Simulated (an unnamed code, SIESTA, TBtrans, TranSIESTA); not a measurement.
# Transport through two Nb(110) faces with their outer planes 3.3 Å apart, part 2 of 4

Which level of theory is enough for the transmission of two Nb(110) faces with their outer planes 3.3 Å apart? The current runs along the third cell vector; the first and last atoms are layers of the leads.

SIESTA 5.4.2, TranSIESTA 5.4.2, TBtrans 5.4.2 and the unnamed code; PBE, numerical atomic orbitals (DZP), PseudoDojo norm-conserving files converted to PSML; other levels are named step by step (the session's first sound run).

So far. Step 2 (Bulk run of the lead): SIESTA lists orbital radii in bohr. The longest on the lead's atoms, 7.97 bohr, is 4.22 Å, so two such orbitals overlap up to 8.43 Å; the nearest atoms of layers two apart are 11.85 Å apart. The projectors of the pseudopotentials let the Hamiltonian reach a little farther than the overlap. Step 3 (The junction at zero bias, case PBE, DZP): The open region is not held to a fixed charge; it ends 5.3e-5 electron over neutrality, which is small.

### 4. T(E) at 0 V, case PBE, DZP

This step: PBE, numerical atomic orbitals (DZP), PseudoDojo norm-conserving files converted to PSML; open system by non-equilibrium Green functions (TBtrans 5.4.2).

T(E) comes from the Green function of the saved Hamiltonian with both leads attached, energy by energy.

Input file TBT.fdf:

```
TS.Voltage 0 eV
%block TBT.k
  16 0 0 0.0
  0 18 0 0.0
  0 0 1 0.0
%endblock TBT.k
%block TBT.Contour.line
  from -1.02 eV to 1.02 eV
  delta 0.04 eV
  method mid-rule
%endblock TBT.Contour.line
TBT.T.Bulk true
TBT.DOS.Gf true
TBT.T.Eig 0
TBT.Elecs.Eta 0.0001 eV
%include DEV.fdf
```

On the command line:

```console
> OMP_NUM_THREADS=1 mpirun -n 4 tbtrans TBT.fdf > dzp.tbt0.out
```

Numbers of over 12 decimals in the logs are rounded to 6 here.

The program printed:

```text
[set-up: chosen lines alone; mixer, timer, moment and ruler lines and repeats of a warning are left out throughout]
                           *  WELCOME TO TBtrans  *
reinit: Reading from file TBT.fdf
reinit: System Label: DEV
tbt: Number of transport k-points = 146
tbt: Electronic temperature (reference)             =  300.0000 K
tbt: No applied bias
tbt:           >> Electrodes <<
tbt: >> Left
tbt:   Chemical shift                               =    0.000000 eV
tbt:   Electronic temperature                       =  300.000000 K
tbt:   Electrode self-energy imaginary Eta          =  0.1000E-03 eV
tbt: >> Right
tbt:   Chemical shift                               =    0.000000 eV
tbt:   Electronic temperature                       =  300.000000 K
tbt:   Electrode self-energy imaginary Eta          =  0.1000E-03 eV
ts:              >> TBtrans contour <<
 Left principal cell is perfect!
 Right principal cell is perfect!
Region (4): [A]-device
  [ 5 -- 8 ]
  [ 1 -- 4 ]
  [ 5 -- 7 ]
  [ 9 -- 12 ]
  [ 6 -- 8 ]
Region (3): [TRI] device region
tbt: Estimated file size of DEV.TBT.nc: 6.571 MB
[...]
Currents (ensure entire Fermi function window):
Left -> Right, V [V] / I [A]:  0.00000     V /  0.00000     A
Left -> Right, V [V] / P [W]:  0.00000     V /  0.00000     W
```

This step gave:

- transmission at the Fermi level: 0.8146
- open channels of the lead: 1.890
- conductance: 0.8152 G₀
- conductance per area: 8.10e14 S/m²
- thermopower: 3.714 μV/K

One spin. Table of transmission by energy, zero at the Fermi level:

energy (eV), transmission and a bar from the least value:
```
   -1.000      0.480 ###
   -0.920      0.477 ##
   -0.880      0.462 #
   -0.800      0.459 #
   -0.720      0.467 ##
   -0.640      0.477 ##
   -0.600      0.512 #####
   -0.520      0.515 #####
   -0.440      0.586 ##########
   -0.360      0.620 ############
   -0.320      0.696 ##################
   -0.240      0.821 ##########################
   -0.160      0.873 ##############################
   -0.120      0.861 #############################
   -0.040      0.832 ###########################
    0.000      0.815 ##########################
    0.040      0.796 #########################
    0.120      0.774 #######################
    0.160      0.765 ######################
    0.240      0.742 #####################
    0.320      0.717 ###################
    0.360      0.704 ##################
    0.440      0.625 #############
    0.520      0.572 #########
    0.600      0.548 #######
    0.640      0.510 #####
    0.720      0.470 ##
    0.800      0.459 #
    0.880      0.445 
    0.920      0.450 
    1.000      0.445
```

At the mean Fermi level; k in fractions of b1, b2. Transmission by k, the first 40 of 146 rows:

| k1 | k2 | weight | t |
| --- | --- | --- | --- |
| -0.4375 | 2.00e-17 | 0.006944 | 1.565 |
| -0.375 | -3.50e-17 | 0.006944 | 1.409 |
| -0.3125 | 2.59e-19 | 0.006944 | 0.9015 |
| -0.25 | 2.07e-19 | 0.006944 | 1.42e-7 |
| -0.1875 | -1.75e-17 | 0.006944 | 0.4894 |
| -0.125 | 1.04e-19 | 0.006944 | 0.6238 |
| -0.0625 | 5.19e-20 | 0.006944 | 0.516 |
| 0 | 0 | 0.003472 | 0.3615 |
| 0.5 | -4.15e-19 | 0.003472 | 1.692 |
| -0.4375 | 0.05556 | 0.006944 | 1.634 |
| -0.375 | 0.05556 | 0.006944 | 1.491 |
| -0.3125 | 0.05556 | 0.006944 | 1.272 |
| -0.25 | 0.05556 | 0.006944 | 0.4881 |
| -0.1875 | 0.05556 | 0.006944 | 5.16e-8 |
| -0.125 | 0.05556 | 0.006944 | 0.4516 |
| -0.0625 | 0.05556 | 0.006944 | 0.5774 |
| 0 | 0.05556 | 0.006944 | 0.3664 |
| 0.0625 | 0.05556 | 0.006944 | 0.5142 |
| 0.125 | 0.05556 | 0.006944 | 0.6124 |
| 0.1875 | 0.05556 | 0.006944 | 0.711 |
| 0.25 | 0.05556 | 0.006944 | 0.4111 |
| 0.3125 | 0.05556 | 0.006944 | 7.46e-8 |
| 0.375 | 0.05556 | 0.006944 | 1.13 |
| 0.4375 | 0.05556 | 0.006944 | 1.469 |
| 0.5 | 0.05556 | 0.006944 | 1.664 |
| -0.4375 | 0.1111 | 0.006944 | 1.681 |
| -0.375 | 0.1111 | 0.006944 | 1.57 |
| -0.3125 | 0.1111 | 0.006944 | 1.294 |
| -0.25 | 0.1111 | 0.006944 | 0.2836 |
| -0.1875 | 0.1111 | 0.006944 | 1.04e-7 |
| -0.125 | 0.1111 | 0.006944 | 0.01867 |
| -0.0625 | 0.1111 | 0.006944 | 0.2395 |
| 0 | 0.1111 | 0.006944 | 0.3768 |
| 0.0625 | 0.1111 | 0.006944 | 0.5709 |
| 0.125 | 0.1111 | 0.006944 | 0.6239 |
| 0.1875 | 0.1111 | 0.006944 | 0.7291 |
| 0.25 | 0.1111 | 0.006944 | 0.815 |
| 0.3125 | 0.1111 | 0.006944 | 0.46 |
| 0.375 | 0.1111 | 0.006944 | 0.2658 |
| 0.4375 | 0.1111 | 0.006944 | 1.196 |

Mulliken DOS an atom, one spin over height of the atomic layer and energy from the Fermi level.

Ten even steps from '_' (0.16 states/eV) to '@' (2.01 states/eV), each cell a mean:
```
________
--++++--
________
________
__....__
__....__
--@@@@--
........
........
..::::..
::::::::
::----::
--------
==----==
--------
========
::::::::
..::::..
..::::..
..::::..
..::::..
::::::::
```
Columns: height of the atomic layer (Å) from 10.6 to 18.6 (not evenly spaced); rows upwards: energy from the Fermi level (eV) from -1 to 1.

One spin. Table of open channels of the lead by energy, zero at the Fermi level:

energy (eV), open channels of the lead and a bar from the least value:
```
   -1.000       1.35 ###########
   -0.920       1.34 ###########
   -0.880       1.30 ##########
   -0.800       1.31 ##########
   -0.720       1.27 #########
   -0.640       1.29 ##########
   -0.600       1.31 ##########
   -0.520       1.34 ###########
   -0.440       1.53 ###############
   -0.360       1.71 ###################
   -0.320       1.90 #######################
   -0.240       2.18 ##############################
   -0.160       2.20 ##############################
   -0.120       2.20 ##############################
   -0.040       2.01 ##########################
    0.000       1.89 #######################
    0.040       1.79 #####################
    0.120       1.61 #################
    0.160       1.52 ###############
    0.240       1.47 ##############
    0.320       1.30 ##########
    0.360       1.24 #########
    0.440       1.10 ######
    0.520       1.08 #####
    0.600       1.01 ####
    0.640       0.91 #
    0.720       0.91 #
    0.800       0.87 
    0.880       0.87 
    0.920       0.85 
    1.000       0.89 #
```

One spin; device region. Table of density of states, device by energy, zero at the Fermi level; read off at these points:

| energy (eV) | density of states, device (states/eV) |
| --- | --- |
| -1.000 | 2.91 |
| -0.920 | 2.28 |
| -0.800 | 2.01 |
| -0.720 | 2.25 |
| -0.600 | 2.22 |
| -0.520 | 2.46 |
| -0.440 | 2.77 |
| -0.400 | 5.46 |
| -0.320 | 3.24 |
| -0.240 | 3.75 |
| -0.160 | 3.32 |
| -0.040 | 2.75 |
| 0.000 | 2.75 |
| 0.040 | 2.70 |
| 0.160 | 1.98 |
| 0.240 | 1.89 |
| 0.320 | 1.93 |
| 0.440 | 10.5 |
| 0.520 | 1.25 |
| 0.600 | 1.37 |
| 0.720 | 0.923 |
| 0.800 | 0.882 |
| 0.880 | 7.99 |
| 0.920 | 0.798 |
| 1.000 | 0.987 |

The conductance is 0.815 G0. By hand: With G0 = 2e²/h = 77.48 µS, G = 0.815 × 77.48 µS = 63.2 µS, a resistance of 15.8 kΩ a cell. Mott's formula S = −(π²k²T/3e) d ln T/dE has the factor 7.33 µV/K × eV at 300 K; T(−0.05 eV) = 0.8381 and T(+0.05 eV) = 0.7928 give a slope of -0.555 per eV and S ≈ 4.07 µV/K, against 3.71 from the full integral. Per area that is a resistance of 0.00123 Ω µm², or 0.704 fΩ m² once the contact resistance of the lead's 1.896 channels (thermal mean) is taken off.

### 5. The same cell by plane waves

This step: PBE, plane waves with PAW; transmission by layers (unnamed code).

Plane waves have no basis tied to the atoms, so this run checks the orbital bases from outside. It uses PAW potentials and a periodic cell whose end atoms stand for the leads. Level: PBE, plane waves with PAW; transmission by layers.

Input file input.yaml:

```yaml
crystal:
  lattice:
    - [3.32, 0.0, 0.0]
    - [1.66, 2.3475945135, 0.0]
    - [0.0, 0.0, 29.1235396489]
  atoms:
    - { symbol: Nb, position: [0.0, 0.0, 0.0403040726] }
    - { symbol: Nb, position: [0.5, 0.0, 0.1209122178] }
    - { symbol: Nb, position: [0.0, 0.0, 0.2015203631] }
    - { symbol: Nb, position: [0.5, 0.0, 0.2821285083] }
    - { symbol: Nb, position: [0.0, 0.0, 0.3627366535] }
    - { symbol: Nb, position: [0.5, 0.0, 0.4433447987] }
    - { symbol: Nb, position: [0.0, 0.0, 0.5566552013] }
    - { symbol: Nb, position: [0.5, 0.0, 0.6372633465] }
    - { symbol: Nb, position: [0.0, 0.0, 0.7178714917] }
    - { symbol: Nb, position: [0.5, 0.0, 0.7984796369] }
    - { symbol: Nb, position: [0.0, 0.0, 0.8790877822] }
    - { symbol: Nb, position: [0.5, 0.0, 0.9596959274] }
kpoints:
  mp_grid: { grid: [8, 10, 1] }
hamiltonian:
  xc: pbe
scf:
  occupations: { method: fermi_dirac, width: 0.05 }
output:
  transmission: { leads: [[0, 2]], e_range: [-1.0, 1.0], de: 0.04, kmesh: [16, 18] }
  write_potential: true
  write_density: true
  volumetric_format: npy
```

On the command line:

```console
> dft run input.yaml --threads 4 --pin off --max-ram 8192MiB --backend cpu --events-out ev --progress --plain --runs-dir out
```

The program printed:

```text
Warning: crystal.symmetry: narrowed to the stabiliser of the k-point mesh — unitary ops 8 → 4; excluded 4 operations that carry a point of the 8×10×1 mesh (shift [0, 0, 0]) off the mesh (the run samples exactly the mesh kpoints.mp_grid names, as under crystal.symmetry.detect: false, and its converged state has the mesh's symmetry, not the crystal's; ε∞, the Born charges and the force constants of a linear response (`dielectric:` by the response, `phonons.method: dfpt`) are averaged over those of the crystal's operations that the state keeps within a tolerance, where `mesh_tensors`, `unaveraged_element` or `gamma_mean_max_change_ev_ang2` stands beside them; [rest of the remark cut]
Engine: dft, aarch64-unknown-linux-gnu
Pseudopotentials: kind: paw
Pseudopotential: Nb, paw, valence charge 13, recommended cutoff 420 eV (normal), Nb.paw
Functional definition: PBE
  parameter kappa = 0.804
  parameter beta = 0.066725
  exchange = pbe_x(kappa = kappa, mu = beta*pi^2/3)
  correlation = pbe_c(beta = beta)
Crystal: 12 atoms, lattice volume = 226.989 Å³
Basis set: ecut = 420 eV, 4447 PW (Γ)
Bands: 94, of which v1, the nominal top of the filled ones, is band 78 counted from 1 (77 counted from 0)
Symmetry: 4 space group operations
k-points: 42 of 80
Non-local potential: Nb, projectors of the file, l = 0: 3, l = 1: 2, l = 2: 2, l = 3: 1
PAW form: soft (Blöchl's): semilocal exchange-correlation on the pseudo side does not see the compensation charge
PAW one-centre angular grid: Nb, 590 points (default); XC on 64 Gauss nodes
Initial density: superposition of atomic densities (neutral atoms: chi_scale 0, normalization atom), corrected by the library's trained network
Initial wavefunctions: pseudopotential atomic-orbital guess
Functional: x = pbe(κ = 0.804, μ = 0.219515), c = pbe(β = 0.066725)
SCF iter   1: F=—  HF=-54626.633023 eV  |F-HF|=—  |Δ(HF+E_count)|=         —  Δρ=7.77e-3  dr2=1.32e1  ethr=1.77e-3  ⟨swp⟩=5.6  Hψ=15106  notcnv=0  defer=31
preconditioner: auto → Kerker (q_TF=auto, 2.563 Å⁻¹)  [metal: Δε(μ)=0.008 eV  Ē_g=3.458 eV  σ=0.050 eV  W_gap=0.04  n_scr=66 (ndim 8)  ℏωp=19.1 eV  f_vac=0.000  D(μ)=17.16/eV (n_scr^D=188)]
SCF iter   2: F=—  HF=-54626.576551 eV  |F-HF|=—  |Δ(HF+E_count)|=   5.65e-2  Δρ=3.65e-3  dr2=2.52e0  ethr=1.77e-3  ⟨swp⟩=1.0  Hψ=4579  notcnv=0  defer=35
SCF iter   3: F=—  HF=-54626.562160 eV  |F-HF|=—  |Δ(HF+E_count)|=   1.44e-2  Δρ=9.51e-4  dr2=1.20e-2  ethr=1.61e-3  ⟨swp⟩=1.0  Hψ=3761  notcnv=0  defer=41
SCF iter   4: F=—  HF=-54626.561758 eV  |F-HF|=—  |Δ(HF+E_count)|=   4.03e-4  Δρ=2.82e-4  dr2=1.05e-2  ethr=7.71e-6  ⟨swp⟩=1.1  Hψ=3776  notcnv=0  defer=103
SCF iter   5: F=—  HF=-54626.561673 eV  |F-HF|=—  |Δ(HF+E_count)|=   8.48e-5  Δρ=9.07e-5  dr2=4.90e-4  ethr=6.74e-6  ⟨swp⟩=1.0  Hψ=3761  notcnv=0  defer=103
SCF iter   6: F=—  HF=-54626.561668 eV  |F-HF|=—  |Δ(HF+E_count)|=   4.79e-6  Δρ=2.85e-5  dr2=1.65e-5  ethr=3.14e-7  ⟨swp⟩=1.0  Hψ=3761  notcnv=0  defer=103
SCF iter   7: F=—  HF=-54626.561041 eV  |F-HF|=—  |Δ(HF+E_count)|=   6.27e-4  Δρ=1.09e-5  dr2=1.77e-6  ethr=1.06e-8  ⟨swp⟩=1.4  Hψ=3979  notcnv=0  defer=151
SCF iter   8: F=-54626.561041 eV  HF=-54626.561041 eV  |F-HF|=3.24e-8  |Δ(HF+E_count)|=   7.72e-8  Δρ=1.45e-6  dr2=3.68e-8  ethr=6.41e-11  ⟨swp⟩=9.3  Hψ=11230  notcnv=0
SCF 1 converged in 8 iterations: F = -54626.561041 eV  dr2 = 3.68e-8
  greatest PAW one-centre occupation: 0.998 electrons in one spin orbital (limit 2), on the Nb atom at site 7 (counted from 0), in its partial waves of l = 0
transmission: 716 of 7154 steps passed
transmission: 1431 of 7154 steps passed
[...]
transmission: 7154 of 7154 steps passed
SCF converged after 8 iterations
Free energy (F): -54626.561041 eV
Harris-Foulkes:  -54626.561041 eV  (|F-HF|=3.24e-8)
Internal energy: -54626.401638 eV  (E = F + TS)
E sigma→0 (E₀):  -54626.481339 eV
Entropy (-TS):   -0.159402 eV (-13.284 meV/atom)
Fermi energy:    16.801718 eV
--- Per-component energies (eV) ---
  E_band       = -965.633587
  E_kinetic    = 4727.713467
  E_local      = -10105.743832  (includes V_loc(G=0)·N_el)
  E_nonlocal   = 1438.111788
  E_hartree    = 3408.102180
  E_xc         = -2103.219803
  E_vxc        = -2550.984752  (∫ρ·V_xc dr)
  E_paw        = -36880.277603  (= ΣΔE_a)
  E_vpaw       = -1290.927319  (= ΣTr[D̂ρ^β])
  E_aug_tail   = 0.000073  (compensation charges beyond the density's cutoff)
  E_ewald      = -15111.087909
  E_smearing   = -0.159402  (= −TS)
  E_closure    = -0.000000  (closes the sum)
  Σ components = -54626.561041   (vs F -54626.561041, Δ=0.00e0)
--- Band table (eV; the first three rows and the last of 42) ---
  k-point 0: bands = [... 74 lower, 17.0109, 17.0218, 17.0961, 17.1316, 17.1414, 17.1751, 17.2179, 17.2376, ... 12 higher]
  k-point 1: bands = [... 74 lower, 16.9970, 17.0271, 17.0628, 17.0709, 17.1184, 17.1209, 17.1414, 17.2569, ... 12 higher]
  k-point 2: bands = [... 74 lower, 16.8804, 16.9128, 16.9594, 16.9984, 17.0330, 17.1280, 17.1334, 17.2396, ... 12 higher]
  k-point 41: bands = [... 74 lower, 17.0194, 17.0194, 17.1429, 17.1429, 18.1493, 18.1493, 18.2794, 18.2794, ... 12 higher]
--- Transmission ---
  basis      : 67 plane waves across, 49 finite elements along
  points     : 146, standing for a mesh of 16 x 18
  energies   : 51 from -1.000000 to 1.000000 eV about the Fermi level, 0.040000 eV apart; the leads are filled to 0.000000 eV, and channels, transmission and decay are at 0.000000 eV
  crystal 0  : Nb2, at the sites [0, 2], period 4.6952 Å, over 28.17 Å; its Hamiltonian steps by up to 3.6 meV
    offset         : up to 0.0000 Å between an atom of the period and one for which it stands
    channels       : 1.857639e0 a spin
    conductance    : none, the energies end too early or step too widely for 300 K: set another output.transmission.e_range or a lower de, or, where they end at an eighth of basis.ecutwfc, a higher one
    slowest decay  : 0.0359 /Å at (0.1875, 0.2222)
  junction   : crystal 0 to crystal 0, 0.70 to 25.13 Å
    transmission   : 8.095900e-1 a spin
    conductance    : none, the energies end too early or step too widely for 300 K: set another output.transmission.e_range or a lower de, or, where they end at an eighth of basis.ecutwfc, a higher one
```

Wall time 3.4 min (4 threads); peak memory 1.1 GiB.

In the SCF lines HF is the Harris–Foulkes energy and dr2 the Hartree energy of the density residual, in eV; the loop may stop once dr2 is under the threshold and the program's other checks hold. Hψ counts applications of the Hamiltonian.

Numbers from this step:

```yaml
free_energy: -54626.5610 eV
transmission_at_the_fermi_level: 0.8096
```

One spin. Transmission against energy, zero at the Fermi level:

energy (eV), transmission and a bar from the least value:
```
   -1.000      0.498 ####
   -0.960      0.482 ###
   -0.880      0.479 ###
   -0.840      0.491 ####
   -0.800      0.467 ##
   -0.720      0.468 ##
   -0.680      0.490 ####
   -0.640      0.481 ###
   -0.560      0.493 ####
   -0.520      0.513 #####
   -0.440      0.576 ##########
   -0.400      0.578 ##########
   -0.360      0.627 #############
   -0.280      0.785 ########################
   -0.240      0.832 ###########################
   -0.200      0.861 #############################
   -0.160      0.869 ##############################
   -0.120      0.857 #############################
   -0.080      0.853 #############################
   -0.040      0.832 ###########################
    0.000      0.810 ##########################
    0.040      0.796 #########################
    0.080      0.785 ########################
    0.120      0.775 #######################
    0.200      0.755 ######################
    0.240      0.744 #####################
    0.280      0.729 ####################
    0.360      0.697 ##################
    0.400      0.664 ################
    0.440      0.626 #############
    0.520      0.562 #########
    0.560      0.539 #######
    0.640      0.501 ####
    0.680      0.479 ###
    0.720      0.460 #
    0.800      0.453 #
    0.840      0.445 
    0.880      0.442 
    0.960      0.439 
    1.000      0.440
```

One spin. The open channels of the lead by energy, zero at the Fermi level:

energy (eV), open channels of the lead and a bar from the least value:
```
   -1.000       1.38 ############
   -0.920       1.32 ##########
   -0.880       1.33 ###########
   -0.800       1.32 ##########
   -0.720       1.25 #########
   -0.640       1.30 ##########
   -0.600       1.33 ###########
   -0.520       1.35 ###########
   -0.440       1.50 ##############
   -0.360       1.74 ####################
   -0.320       1.91 #######################
   -0.240       2.21 ##############################
   -0.160       2.18 #############################
   -0.120       2.17 #############################
   -0.040       2.00 #########################
    0.000       1.86 ######################
    0.040       1.74 ####################
    0.120       1.64 #################
    0.160       1.55 ###############
    0.240       1.45 #############
    0.320       1.36 ###########
    0.360       1.29 ##########
    0.440       1.09 #####
    0.520       1.03 ####
    0.600       0.92 ##
    0.640       0.90 #
    0.720       0.87 
    0.800       0.85 
    0.880       0.86 
    0.920       0.86 
    1.000       0.86
```

The transmission at the Fermi level is 0.810.

At the Fermi level the transmission is 0.810.

(Part 2 of 4 ends here.)

[Logs are printed without paths, hosts, clocks, repeated set-up lines and the standing remarks that a program may print on its own settings, such as how far it seeks lower states.]

[Hosts, paths, dates, database ids (printed as entryN), source tags and the programs' standing remarks are cut or masked in the printed files.]

[The hand estimate by Mott's formula is printed only where it lies within 25 % of the full integral.]
